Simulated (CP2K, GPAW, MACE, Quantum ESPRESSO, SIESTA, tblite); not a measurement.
# Predicting plane-wave site energies from MACE MP-0b3 medium: Ge in place of Si in Σ13 (510)[001] symmetric tilt boundary in Si with 11 % As, 2 of 8 solute atoms at the boundaries (76 atoms)

The cell holds 76 atoms: 68 Si and 8 As. Its edges and angles: a = 5.480 Å, b = 13.973 Å, c = 20.946 Å, α = 90.0°, β = 90.0°, γ = 90.0°. It derives from Si. Two grains of Si, mirror images, two boundaries a cell, the joint chosen and relaxed with the MACE-MP-0b2 potential; the cell scaled by Vegard's rule for 8 As among 76 atoms, 2 of them put at random on the 25 sites nearest the other grain and the rest on the 25 sites farthest from it; atoms relaxed with that potential at fixed cell. Lattice constants are starting values near those of PBE. Then the atoms were relaxed with MACE MP-0b3 medium in the fixed cell. Regions: lower grain, 40 atoms (36 Si and 4 As); upper grain, 36 atoms (32 Si and 4 As).

Calculated with Quantum ESPRESSO 7.5: PBE; plane waves, SSSP efficiency, 45/360 Ry; k-points Γ. The cheaper level is MACE MP-0b3 medium, trained on PBE(+U) plane-wave data, no dispersion term. Each row is one cell with Ge in place of Si, relaxed with MACE MP-0b3 medium; both levels solve the same cells, and energies are counted from site Si46 at each level.

| energy from MACE MP-0b3 medium (eV) | energy from plane waves (eV) | site |
| --- | --- | --- |
| 0.000 | 0 | Si46 |
| 0.080 | 0.02495 | Si40 |
| 0.209 | ? | ? |
| 0.219 | -0.04080 | Si29 |
| 0.238 | 0.1448 | Si24 |

**Question.** Fit a straight line to the rows given and interpolate to the withheld row.

Worked fit:

Take u as the energy from MACE MP-0b3 medium and v as that from plane waves.

```
   u (eV)      v (eV)
        0           0
0.0804990   0.0249480
 0.218501  -0.0407970
 0.237770    0.144836
```

With n = 4: mean u = 0.134192, mean v = 0.0322468, Σ(u − ū)² = 0.038727, Σ(u − ū)(v − v̄) = 0.010223. Slope b = 0.010223 / 0.038727 = 0.26397; intercept a = v̄ − b ū = -0.0031759.

At the withheld site u = 0.2093, and v = a + b u.

Prediction at 0.209: 0.05207 eV. The run gave 0.1231 eV, so the fit is low by 0.071 eV (58 % of the value).

The slope of 0.26 says that MACE MP-0b3 medium stretches the spread of the sites. Taken as it stands, without the line, its value misses the withheld site by 0.086 eV. Among the rows given, the largest miss of the fit is at 0.219, by 0.095 eV (51 % of the range of the table).

Limits: Few sites, one cell. The geometries are those of MACE MP-0b3 medium, not of DFT.

Wall times in the study that this comes from, which may hold more runs than are used here (76 atoms), on shared hosts:

| program | run | level | formula | k-mesh | basis | hardware | runs | wall time |
| --- | --- | --- | --- | --- | --- | --- | --- | --- |
| Quantum ESPRESSO's pw.x | SCF | PBE | Si17As2 | 1×1×1 | – | 4 MPI ranks of Arm Neoverse V1 | 1 | 2.3 min |
| Quantum ESPRESSO's pw.x | SCF | PBE | Si67GeAs8 | 1×1×1 | – | 4 MPI ranks of Arm Neoverse V1 | 5 | 2.7 to 2.9 min each |

[Logs are printed without paths, hosts, clocks, repeated set-up lines and the standing remarks that a program may print on its own settings, such as how far it seeks lower states.]

[Hosts, paths, dates, database ids (printed as entryN), source tags and the programs' standing remarks are cut or masked in the printed files.]
